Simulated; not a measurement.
# Te2Pd monolayer (1T) under uniaxial strain along a, the zigzag direction, with the width clamped

Aim: how do the optical modes of Te2Pd monolayer (1T) shift and split under this strain?

Calculated with an electronic-structure code; DFT PBEsol, scalar-relativistic, plane waves, PAW; PAW set soft_1.

### 1. Starting point

The cell holds 3 atoms: 1 Pd and 2 Te. Cell: a = 3.880 Å, b = 3.880 Å, c = 30.424 Å, α = 90.0°, β = 90.0°, γ = 120.0°. Vacuum lies along c. The height across the vacuum is the one that the program set for its solve, not the one typed.

### 2. A rough relaxation first

A rough relaxation comes first, because large forces or stress need no tight tolerances yet. The program lengthens the typed cell of 20.0 Å along the normal to 30.4 Å, as its cut-off of the electrostatics needs, and moves no atom.

input.yaml reads:

```yaml
crystal:
  lattice:
    - [3.88, 0.0, 0.0]
    - [-1.94, 3.36018, 0.0]
    - [0.0, 0.0, 20.0]
  atoms:
    - { symbol: Pd, position: [0.0, 0.0, 0.5] }
    - { symbol: Te, position: [0.333333, 0.666667, 0.5828] }
    - { symbol: Te, position: [0.666667, 0.333333, 0.4172] }
  periodic: [true, true, false]
kpoints:
  mp_grid: { grid: [6, 6, 1] }
hamiltonian:
  xc: pbesol
  pseudopotentials: { kind: paw, paw: { folder: soft_1 }, xc_functional: pbe }
scf:
  occupations: { method: gaussian, width: 0.1 }
output:
  forces: true
  stress: true
  eigenvalues: true
relax:
  adjacent_minimum: "off"
  f_tol: 0.05
  max_steps: 80
  cell: { stress_2d_tol: 0.02 }
```

The run is started by

```
> dft run input.yaml --threads 4 --pin off --max-ram 16384MiB --backend cpu --events-out ev --progress --plain --runs-dir out
```

Numbers of over 12 decimals in the logs are rounded to 6 here.

The log of the run:

```text
[...]
F+E_penalty+E_count = -20710.51499151 eV   max|allowed force component| = 1.364e-2 eV/Å   (the final SCF, on the basis selected at the relaxed cell)
  cell:  # Å, volume = 416.2118 Å³
    - [3.974511, 0.0, 0]
    - [-1.987255, 3.442027, 0]
    - [0, 0, 30.424]
  atoms:
    - { symbol: Pd, position: [0, 0, 0.328688] }
    - { symbol: Te, position: [0.333333, 0.666667, 0.373285] }
    - { symbol: Te, position: [0.666667, 0.333333, 0.284090] }
[key lines of the parts left out:]
SCF converged after 8 iterations
Free energy (F): -20710.514992 eV
Fermi energy:    -4.415271 eV
P = ½ c Tr σ = -0.0110 N/m
```

The job ended after 4.3 s (4 threads of AMD EPYC 9R45, shared host; peak memory 0.77 GiB).

Step by step:

```tsv
step	energy less that of the first step (eV)	largest force component (eV/Å)	volume (Å³)
1	0.0000	1.3732	396.65
2	-0.3676	0.1611	390.10
3	-0.4131	0.2445	407.89
4	-0.4238	0.0138	416.21
5*	-0.4247	0.0136	416.21
```

Relaxation steps marked * repeat the geometry before them on a plane-wave basis chosen anew for their cell, so energy and pressure can jump there.

Forces are held to the 12 operations that the run works with; a distortion that breaks them can't arise in this run.

```tsv
cell as run	before	after	change
a (Å)	3.880	3.975	+2.4 %
b (Å)	3.880	3.975	+2.4 %
```

The atoms that moved most (Å, along periodic axes as changes of fractional coordinates times the final cell, across vacuum about the mean position):

```tsv
atom	dx	dy	dz	length
Te2	0.000	0.000	-0.299	0.299
Te3	0.000	0.000	0.299	0.299
```

The relaxed structure:

```xyz
3
Lattice="3.9745 0.0000 0.0000 -1.9873 3.4420 0.0000 0.0000 0.0000 30.4240" Properties=species:S:1:pos:R:3
Pd    0.0000    0.0000   10.0000
Te    0.0000    2.2947   11.3568
Te    1.9873    1.1473    8.6432
```

This step gave:

* gap on the k-mesh: 0.4778 eV
* area per atom: 4.56 Å²

The relaxation ends with a largest force component of 0.014 eV/Å.

### 3. Bringing the structure to rest

Harmonic phonons are second derivatives at a point where the forces vanish, and they are wanted at zero stress, so atoms and cell are relaxed first.

input.yaml reads:

```yaml
crystal:
  lattice:
    - [3.9745109895, 0.0, 0.0]
    - [-1.9872554947, 3.4420274845, 0.0]
    - [0.0, 0.0, 30.424]
  atoms:
    - { symbol: Pd, position: [0.0, 0.0, 0.328687878] }
    - { symbol: Te, position: [0.3333333333, 0.6666666667, 0.3732854572] }
    - { symbol: Te, position: [0.6666666667, 0.3333333333, 0.2840902988] }
  periodic: [true, true, false]
kpoints:
  mp_grid: { grid: [12, 12, 1] }
hamiltonian:
  xc: pbesol
  pseudopotentials: { kind: paw, paw: { folder: soft_1 }, xc_functional: pbe }
scf:
  occupations: { method: gaussian, width: 0.02 }
output:
  forces: true
  stress: true
  eigenvalues: true
  write_density: true
  write_potential: true
  elf: true
  volumetric_format: npy
relax:
  adjacent_minimum: "off"
  f_tol: 0.005
  max_steps: 80
  cell: { stress_2d_tol: 0.02 }
```

The log of the run:

```text
[...]
Crystal: 3 atoms, lattice volume = 416.212 Å³
Basis set: ecut = 420 eV, 8213 PW (Γ), exchange–correlation on 54×54×432 points (8 copies of the dense FFT grid, shifted against one another)
Bands: 30, of which v1, the nominal top of the filled ones, is band 25 counted from 1 (24 counted from 0)
Symmetry: 12 space group operations
[...]
k-points: 19 of 144
[...]
SCF iter   1: F=—  HF=-20714.156560 eV  |F-HF|=—  |Δ(HF+E_count)|=         —  Δρ=6.43e-2  dr2=2.59e1  ethr=3.10e-3  ⟨swp⟩=19.1  Hψ=4534  notcnv=0
[...]
SCF iter  10: F=-20710.536644 eV  HF=-20710.536644 eV  |F-HF|=7.16e-8  |Δ(HF+E_count)|=   2.92e-7  Δρ=2.90e-6  dr2=8.30e-8  ethr=2.00e-10  ⟨swp⟩=27.0  Hψ=6521  notcnv=0
SCF 1 converged in 10 iterations: F = -20710.536644 eV  dr2 = 8.30e-8
[...]
relax step   1: F+E_penalty+E_count = -20710.53664435 eV  Δ(F+E_penalty+E_count) = +0.000e0 eV  max|allowed force component| = 2.782e-2 eV/Å  Δτ_max = 0.0000 Å  P = -0.103 N/m  Ω = 416.212 Å³  fix = [c, alpha, beta]  reactions: c -0.000 N/m  (10 SCF iters, dr2 threshold 1.00e-7 eV, accepted)
Crystal: 3 atoms, lattice volume = 414.261 Å³
Basis set: ecut = 420 eV, 8201 PW (Γ), exchange–correlation on 54×54×432 points (8 copies of the dense FFT grid, shifted against one another)
[...]
SCF iter   6: F=-20710.536568 eV  HF=-20710.536568 eV  |F-HF|=1.62e-8  |Δ(HF+E_count)|=   4.59e-8  Δρ=2.57e-6  dr2=3.24e-8  ethr=9.68e-11  ⟨swp⟩=18.5  Hψ=5587  notcnv=0
SCF 2 converged in 6 iterations: F = -20710.536568 eV  dr2 = 3.24e-8
relax step   2: F+E_penalty+E_count = -20710.53656834 eV  Δ(F+E_penalty+E_count) = +7.601e-5 eV  max|allowed force component| = 7.660e-2 eV/Å  Δτ_max = 0.0165 Å  P = -0.219 N/m  Ω = 414.261 Å³  energy of the carried Pulay correction = +8.719e-5 eV  fix = [c, alpha, beta]  (6 SCF iters, dr2 threshold 4.84e-8 eV, rejected (line search))
Crystal: 3 atoms, lattice volume = 414.678 Å³
[...]
SCF iter  10: F=-20710.537143 eV  HF=-20710.537143 eV  |F-HF|=1.46e-11  |Δ(HF+E_count)|=  1.82e-11  Δρ=5.59e-9  dr2=1.16e-13  ethr=1.00e-12  ⟨swp⟩=11.2  Hψ=3609  notcnv=0
SCF 3 converged in 10 iterations: F = -20710.537143 eV  dr2 = 1.16e-13
relax step   3: F+E_penalty+E_count = -20710.53714309 eV  Δ(F+E_penalty+E_count) = -4.987e-4 eV  max|allowed force component| = 9.212e-3 eV/Å  Δτ_max = 0.0081 Å  P = -0.075 N/m  Ω = 414.678 Å³  energy of the carried Pulay correction = +6.855e-5 eV  fix = [c, alpha, beta]  reactions: c -0.000 N/m  (10 SCF iters, accepted)
[...]
relax step   4: F+E_penalty+E_count = -20710.53720485 eV  Δ(F+E_penalty+E_count) = -6.177e-5 eV  max|allowed force component| = 2.763e-4 eV/Å  Δτ_max = 0.0004 Å  P = -0.010 N/m  Ω = 414.179 Å³  energy of the carried Pulay correction = +9.090e-5 eV  fix = [c, alpha, beta]  reactions: c -0.000 N/m  (5 SCF iters, dr2 threshold 8.64e-9 eV, accepted)
[...]
SCF iter   1: F=—  HF=-20710.537030 eV  |F-HF|=—  |Δ(HF+E_count)|=         —  Δρ=7.31e-6  dr2=1.72e-7  ethr=2.26e-6  ⟨swp⟩=5.5  Hψ=6620  notcnv=0
eigensolver tolerance schedule: the retry pair's looser diagonalisation over-reported the residual by 6545.22 of it (diagonalisation noise at an unbounded share of the residual, at the tolerance the schedule requests for it); recorded, not acted on — ethr = c·dr2/N_el stays at c = 1.0e-1
[...]
SCF iter   2: F=—  HF=-20710.537118 eV  |F-HF|=—  |Δ(HF+E_count)|=   8.75e-5  Δρ=5.46e-6  dr2=1.98e-7  ethr=3.45e-10  ⟨swp⟩=5.7  Hψ=2068  notcnv=0
[...]
SCF iter   9: F=-20710.537118 eV  HF=-20710.537118 eV  |F-HF|=1.42e-10  |Δ(HF+E_count)|=  2.91e-11  Δρ=2.22e-8  dr2=1.56e-12  ethr=1.00e-12  ⟨swp⟩=11.5  Hψ=4068  notcnv=0
SCF 5 converged in 9 iterations: F = -20710.537118 eV  dr2 = 1.56e-12
relax step   5: F+E_penalty+E_count = -20710.53711782 eV  Δ(F+E_penalty+E_count) = +8.703e-5 eV  max|allowed force component| = 2.595e-4 eV/Å  Δτ_max = 0.0000 Å  P = -0.009 N/m  Ω = 414.179 Å³  fix = [c, alpha, beta]  reactions: c -0.000 N/m  stress off target by 9.43e-3 N/m on what of the cell is left free  SCF on the basis re-selected at this cell (its energy is not comparable with the rows above)  (9 SCF iters)
basis re-selected at this cell: Δ(F+E_penalty+E_count) = +8.703e-5 eV, ΔP = +0.000 N/m vs the last step (what re-selecting the basis moved, of the pressure what is left beyond the Pulay correction that the steps carried, after the strain that the cell walked since its last selection, with what the two solves' SCF thresholds leave and, on support functions, any second-order correction that the steps lacked; it is no m [...]
SCF converged after 9 iterations
Free energy (F): -20710.537118 eV
[...]
Internal energy: -20710.537118 eV  (E = F + TS)
E sigma→0 (E₀):  -20710.537118 eV
Fermi energy:    -4.468815 eV
[...]
--- Forces (eV/Å), atoms counted from 1 ---
  atom   1  Pd     0.00000000     0.00000000     0.00000000
  atom   2  Te    -0.00000000     0.00000000    -0.00025946
  atom   3  Te     0.00000000     0.00000000     0.00025946
  max |Σ_I F_I| component: 2.31e-18 eV/Å
--- 2D stress c σ (N/m, compression-positive) ---
       -0.009434      -0.000000      -0.000000
       -0.000000      -0.009434      -0.000000
       -0.000000      -0.000000      -0.000000
  P = ½ c Tr σ = -0.0094 N/m
--- Band table (eV; the first three rows and the last of 19) ---
  k-point 0: bands = [... 21 lower, -6.6768, -5.3683, -4.5898, -4.5898, -2.8311, -2.8311, -0.6737 (-0.6748°), -0.6296, ... 1 higher]
  k-point 1: bands = [... 21 lower, -6.7490, -5.2638, -4.9404, -4.6980, -3.2984, -2.9040, -0.5251 (-0.5266°), -0.3960, ... 1 higher]
  k-point 2: bands = [... 21 lower, -6.9896, -5.6773, -5.0278, -4.9585, -4.1274, -3.0181, -0.2292 (-0.2309°), -0.1101, ... 1 higher]
  k-point 18: bands = [... 21 lower, -8.0442, -7.2099, -6.7149, -6.7149, -4.0349, -4.0349, 0.4066, 1.8752, ... 1 higher]
  ° read free of the cell's end (the report's vacuum.weakly_bound_levels)
--- Relaxed structure (4 steps of the walk, 3 accepted, 1 SCFs on fresh bases) ---
[...]
cell:  # Å, volume = 414.1787 Å³
    - [3.964792, -2.879691130917484e-11, 0]
    - [-1.982396, 3.433610, 0]
    - [0, 0, 30.424]
  atoms:
    - { symbol: Pd, position: [0, 0, 0.328688] }
    - { symbol: Te, position: [0.333333, 0.666667, 0.373565] }
    - { symbol: Te, position: [0.666667, 0.333333, 0.283811] }
```

Wall time 8.9 s (4 threads); peak memory 0.88 GiB.

The steps of the relaxation:

```tsv
step	energy less that of the first step (eV)	largest force component (eV/Å)	volume (Å³)
1	0.0000	0.0278	416.21
2	0.0001	0.0766	414.26
3	-0.0005	0.0092	414.68
4	-0.0006	0.0003	414.18
5*	-0.0005	0.0003	414.18
```

Relaxation steps marked * repeat the geometry before them on a plane-wave basis chosen anew for their cell, so energy and pressure can jump there. Relaxation step 2 was tried and not accepted.

The run keeps the 12 symmetry operations that it works with, so distortions that break them were not tested.

```tsv
cell as run	before	after	change
a (Å)	3.975	3.965	-0.2 %
b (Å)	3.975	3.965	-0.2 %
```

The relaxed structure:

```
Pd Te
1.0
     3.96479    0.00000    0.00000
    -1.98240    3.43361    0.00000
     0.00000    0.00000   30.42400
Pd Te
1 2
Direct
  0.00000 0.00000 0.32869
  0.33333 0.66667 0.37356
  0.66667 0.33333 0.28381
```

This step gave:

```yaml
gap_on_the_k_mesh: 0.2437 eV
area_per_atom: 4.538 Å²
```

ELF in the ac plane at fractional y = 0.000, with atoms of Pd within 0.2 Å of it. It is the smooth field of the valence electrons, not physical close to the nuclei.

Ten even steps from '0' (0.00) to '9' (0.63), each cell a mean:
```
00000000000000
00000000000000
00000000000000
00000000000000
00000000000000
00000000000000
00000000000000
00000000000000
00000000000000
00000000000000
00000000000000
00000000000000
00000000000000
00002455531000
11247999986421
55545666665455
55545666655555
11247999986421
00012456532000
00000000000000
00000000000000
00000000000000
00000000000000
00000000000000
```
Columns run along a (4.0 Å), rows up along c (30.4 Å). Atoms in or near the plane, at fractional coordinates: Pd at (0.00, 0.33).

Electrostatic potential energy in the ac plane at fractional y = 0.000, with atoms of Pd within 0.2 Å of it. With pseudopotentials it is smooth inside the atoms' cores, unlike the true potential.

Values in eV, 24 rows by 14 columns, each cell a mean:
```
  0   0   0   0   0   0   0   0   0   0   0   0   0   0
  0   0   0   0   0   0   0   0   0   0   0   0   0   0
  0   0   0   0   0   0   0   0   0   0   0   0   0   0
  0   0   0   0   0   0   0   0   0   0   0   0   0   0
  0   0   0   0   0   0   0   0   0   0   0   0   0   0
  0   0   0   0   0   0   0   0   0   0   0   0   0   0
  0   0   0   0   0   0   0   0   0   0   0   0   0   0
  0   0   0   0   0   0   0   0   0   0   0   0   0   0
  0   0   0   0   0   0   0   0   0   0   0   0   0   0
  0   0   0   0   0   0   0   0   0   0   0   0   0   0
  0   0   0   0   0   0   0   0   0   0   0   0   0   0
  0   0   0   0   0   0   0   0   0   0   0   0   0   0
  0   0   0   0   0   0   0   0   0   0   0   0   0   0
  0   0   0   0   0   0  -1  -1  -1   0   0   0   0   0
 -1  -1  -1  -2  -3  -5  -7  -7  -6  -4  -3  -2  -1  -1
-10 -10  -9  -8  -6  -5  -6  -7  -6  -5  -7  -9 -10 -10
-11 -10 -10  -9  -6  -5  -6  -6  -6  -5  -7  -9 -10 -11
 -1  -1  -2  -2  -4  -5  -7  -8  -7  -5  -3  -2  -1  -1
  0   0   0   0   0  -1  -1  -1  -1  -1   0   0   0   0
  0   0   0   0   0   0   0   0   0   0   0   0   0   0
  0   0   0   0   0   0   0   0   0   0   0   0   0   0
  0   0   0   0   0   0   0   0   0   0   0   0   0   0
  0   0   0   0   0   0   0   0   0   0   0   0   0   0
  0   0   0   0   0   0   0   0   0   0   0   0   0   0
```
Columns run along a (4.0 Å; values clipped at the 3rd and 97th percentile), rows up along c (30.4 Å). Atoms in or near the plane, at fractional coordinates: Pd at (0.00, 0.33).

Valence density in the ac plane at fractional y = 0.000, with atoms of Pd within 0.2 Å of it. It is the smooth field of the valence electrons, not physical close to the nuclei.

Values in units of 1e0 e/Å³, 24 rows by 14 columns, each cell a mean:
```
0.0 0.0 0.0 0.0 0.0 0.0 0.0 0.0 0.0 0.0 0.0 0.0 0.0 0.0
0.0 0.0 0.0 0.0 0.0 0.0 0.0 0.0 0.0 0.0 0.0 0.0 0.0 0.0
0.0 0.0 0.0 0.0 0.0 0.0 0.0 0.0 0.0 0.0 0.0 0.0 0.0 0.0
0.0 0.0 0.0 0.0 0.0 0.0 0.0 0.0 0.0 0.0 0.0 0.0 0.0 0.0
0.0 0.0 0.0 0.0 0.0 0.0 0.0 0.0 0.0 0.0 0.0 0.0 0.0 0.0
0.0 0.0 0.0 0.0 0.0 0.0 0.0 0.0 0.0 0.0 0.0 0.0 0.0 0.0
0.0 0.0 0.0 0.0 0.0 0.0 0.0 0.0 0.0 0.0 0.0 0.0 0.0 0.0
0.0 0.0 0.0 0.0 0.0 0.0 0.0 0.0 0.0 0.0 0.0 0.0 0.0 0.0
0.0 0.0 0.0 0.0 0.0 0.0 0.0 0.0 0.0 0.0 0.0 0.0 0.0 0.0
0.0 0.0 0.0 0.0 0.0 0.0 0.0 0.0 0.0 0.0 0.0 0.0 0.0 0.0
0.0 0.0 0.0 0.0 0.0 0.0 0.0 0.0 0.0 0.0 0.0 0.0 0.0 0.0
0.0 0.0 0.0 0.0 0.0 0.0 0.0 0.0 0.0 0.0 0.0 0.0 0.0 0.0
0.0 0.0 0.0 0.0 0.0 0.0 0.0 0.0 0.0 0.0 0.0 0.0 0.0 0.0
0.0 0.0 0.0 0.0 0.0 0.0 0.0 0.0 0.0 0.0 0.0 0.0 0.0 0.0
0.1 0.1 0.1 0.1 0.1 0.2 0.2 0.2 0.2 0.2 0.1 0.1 0.1 0.1
6.0 4.4 1.9 0.6 0.3 0.3 0.2 0.2 0.2 0.3 0.4 0.8 2.7 5.0
7.1 5.3 2.2 0.7 0.3 0.2 0.2 0.2 0.2 0.3 0.4 1.0 3.2 5.9
0.1 0.1 0.1 0.1 0.1 0.2 0.2 0.3 0.2 0.2 0.1 0.1 0.1 0.1
0.0 0.0 0.0 0.0 0.0 0.0 0.0 0.0 0.0 0.0 0.0 0.0 0.0 0.0
0.0 0.0 0.0 0.0 0.0 0.0 0.0 0.0 0.0 0.0 0.0 0.0 0.0 0.0
0.0 0.0 0.0 0.0 0.0 0.0 0.0 0.0 0.0 0.0 0.0 0.0 0.0 0.0
0.0 0.0 0.0 0.0 0.0 0.0 0.0 0.0 0.0 0.0 0.0 0.0 0.0 0.0
0.0 0.0 0.0 0.0 0.0 0.0 0.0 0.0 0.0 0.0 0.0 0.0 0.0 0.0
0.0 0.0 0.0 0.0 0.0 0.0 0.0 0.0 0.0 0.0 0.0 0.0 0.0 0.0
```
Columns run along a (4.0 Å), rows up along c (30.4 Å). Atoms in or near the plane, at fractional coordinates: Pd at (0.00, 0.33).

### 4. Tight relaxation

Phonons need small forces and stress, so the relaxation is finished with tight tolerances on 12×12×1 k points.

input.yaml, the sections that differ from step 3:

```yaml
crystal:
  lattice:
    - [3.9647917863, 0.0, 0.0]
    - [-1.9823958931, 3.4336104076, 0.0]
    - [0.0, 0.0, 30.424]
  atoms:
    - { symbol: Pd, position: [0.0, 0.0, 0.328687878] }
    - { symbol: Te, position: [0.3333333333, 0.6666666667, 0.3735649888] }
    - { symbol: Te, position: [0.6666666667, 0.3333333333, 0.2838107672] }
  periodic: [true, true, false]
relax:
  adjacent_minimum: "off"
  f_tol: 0.001
  max_steps: 60
  cell: { stress_2d_tol: 0.002 }
# kpoints, hamiltonian, scf, output: as in step 3
```

The log of the run:

```text
[...]
Crystal: 3 atoms, lattice volume = 414.179 Å³
Basis set: ecut = 420 eV, 8201 PW (Γ), exchange–correlation on 54×54×432 points (8 copies of the dense FFT grid, shifted against one another)
Bands: 30, of which v1, the nominal top of the filled ones, is band 25 counted from 1 (24 counted from 0)
Symmetry: 12 space group operations
[...]
k-points: 19 of 144
[...]
° read free of the cell's end (the report's vacuum.weakly_bound_levels)
--- Relaxed structure (2 steps of the walk, 2 accepted, 1 SCFs on fresh bases) ---
[...]
cell:  # Å, volume = 414.0893 Å³
    - [3.964364, -2.8864408086708076e-11, 0]
    - [-1.982182, 3.433240, 0]
    - [0, 0, 30.424]
  atoms:
    - { symbol: Pd, position: [0, 0, 0.328687878] }
    - { symbol: Te, position: [0.333333, 0.666667, 0.373571] }
    - { symbol: Te, position: [0.666667, 0.333333, 0.283805] }
[key lines of the parts left out:]
SCF converged after 11 iterations
Free energy (F): -20710.537117 eV
Fermi energy:    -4.468489 eV
P = ½ c Tr σ = -0.0005 N/m
```

It took 6.3 s on 4 threads; peak memory 0.87 GiB; 23 s of CPU time.

Little changed from the start: no atom moved by 0.005 Å and no cell edge by 0.1 %.

This step gave:

| Quantity | Value |
| --- | --- |
| gap on the k-mesh | 0.2424 eV |
| area per atom | 4.537 Å² |

ELF in the ac plane at fractional y = 0.333, with atoms of Te within 0.2 Å of it. It is the smooth field of the valence electrons, not physical close to the nuclei.

Ten even steps from '0' (0.00) to '9' (0.72), each cell a mean:
```
00000000000000
00000000000000
00000000000000
00000000000000
00000000000000
00000000000000
00000000000000
00000000000000
00000000000000
00000000000000
00000000000000
00000000000000
00000000000000
34443210000001
78888641000125
56665432111124
43334565433566
63125886433578
20001479999986
00000001111100
00000000000000
00000000000000
00000000000000
00000000000000
```
Columns run along a (4.0 Å), rows up along c (30.4 Å). Atoms in or near the plane, at fractional coordinates: Te at (0.67, 0.28).

Electrostatic potential energy in the ac plane at fractional y = 0.333, with atoms of Te within 0.2 Å of it. With pseudopotentials it is smooth inside the atoms' cores, unlike the true potential.

Ten even steps from '_' (-11 eV) to '@' (0 eV), each cell a mean:
```
@@@@@@@@@@@@@@@@@@@@@@@@@@@@
@@@@@@@@@@@@@@@@@@@@@@@@@@@@
@@@@@@@@@@@@@@@@@@@@@@@@@@@@
@@@@@@@@@@@@@@@@@@@@@@@@@@@@
@@@@@@@@@@@@@@@@@@@@@@@@@@@@
@@@@@@@@@@@@@@@@@@@@@@@@@@@@
@@@@@@@@@@@@@@@@@@@@@@@@@@@@
@@@@@@@@@@@@@@@@@@@@@@@@@@@@
@@@@@@@@@@@@@@@@@@@@@@@@@@@@
@@@@@@@@@@@@@@@@@@@@@@@@@@@@
@@@@@@@@@@@@@@@@@@@@@@@@@@@@
@@@@@@@@@@@@@@@@@@@@@@@@@@@@
@@@@@@@@@@@@@@@@@@@@@@@@@@@@
@@@@@@@@@@@@@@@@@@@@@@@@@@@@
++==----++**##%%@@@@@@%%%%##
==::..::==**##%%%%%%%%%%##**
++++++++++==::....::..__..--
**%%%%%%##--..__..----____::
@@@@@@@@@@@@@@%%%%####%%%%@@
@@@@@@@@@@@@@@@@@@@@@@@@@@@@
@@@@@@@@@@@@@@@@@@@@@@@@@@@@
@@@@@@@@@@@@@@@@@@@@@@@@@@@@
@@@@@@@@@@@@@@@@@@@@@@@@@@@@
@@@@@@@@@@@@@@@@@@@@@@@@@@@@
```
Columns run along a (4.0 Å; values clipped at the 3rd and 97th percentile), rows up along c (30.4 Å). Atoms in or near the plane, at fractional coordinates: Te at (0.67, 0.28).

Valence density in the ac plane at fractional y = 0.333, with atoms of Te within 0.2 Å of it. It is the smooth field of the valence electrons, not physical close to the nuclei.

Ten steps, logarithmic in the rise over the least value, from '_' (0.00 × 1e0 e/Å³) to '@' (7.64 × 1e0 e/Å³), each cell a mean:
```
____________________________
____________________________
____________________________
____________________________
____________________________
____________________________
____________________________
____________________________
____________________________
____________________________
____________________________
____________________________
____________________________
____________________________
::::----::::..__________....
----====--::::..........::::
------------==++##%%%%**==--
::......::--==##@@@@@@##++--
______________............__
____________________________
____________________________
____________________________
____________________________
____________________________
```
Columns run along a (4.0 Å), rows up along c (30.4 Å). Atoms in or near the plane, at fractional coordinates: Te at (0.67, 0.28).

The largest force component left is 0.30 meV/Å, within the tolerances set.

(Continued in part 2 of 2.)

[Logs are printed without paths, hosts, clocks, repeated set-up lines and the standing remarks that a program may print on its own settings, such as how far it seeks lower states.]

[Hosts, paths, dates, database ids (printed as entryN), source tags and the programs' standing remarks are cut or masked in the printed files.]
